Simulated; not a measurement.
```xyz
3
Lattice="3.935 0.000 0.000 -1.968 3.408 0.000 0.000 0.000 21.139" Properties=species:S:1:pos:R:3 subject="1T-MnBrI monolayer in a perpendicular field" method="plane-wave DFT, LDA+U, built-in PAW (and 3 further levels or steps)" program="unnamed code" settings_of_one_run="cutoff 420 eV, 18×18×1 k-mesh, smearing width 0.05 eV, collinear spin, 1 layers, stack 1T-MnBrI monolayer, PAW set soft 2, Hubbard terms Mn d U_eff 4 eV, starting moments 0.07 4.49 0.06 μB" cost="11 runs, 12 min in all on 4 threads of Intel Xeon Platinum 8259CL at 2.50GHz (Skylake/Cascade Lake), shared host (the runs of this entry)" notes="The run is spin-polarised, with a total moment of 5.00 μB a cell (absolute 5.00). The program’s warnings: xc potential rough in thin density. Semilocal functionals give gaps that are too small, and excitons are not included. Spin-orbit coupling is left out, which matters for the bands of elements this heavy." gap_without_field="2.34 eV" ionisation_energy_upper_face="5.98 eV" electron_affinity_upper_face="3.64 eV" step_between_the_vacuum_levels="0.127 eV" equivalent_conductor_thickness_atoms_held="4.92 Å" equivalent_conductor_thickness_atoms_relaxed="5.16 Å"
I     1.968    1.136    9.000
Mn    0.000    0.000   10.708
Br    0.000    2.272   12.139
```

[Logs are printed without paths, hosts, clocks, repeated set-up lines and the standing remarks that a program may print on its own settings, such as how far it seeks lower states.]

[Hosts, paths, dates, database ids (printed as entryN), source tags and the programs' standing remarks are cut or masked in the printed files.]

[Maps of the electrostatic potential energy from the program leave out the sawtooth potential of an applied field or a dipole correction, so their vacuum need not be flat; planar profiles and work functions include it.]
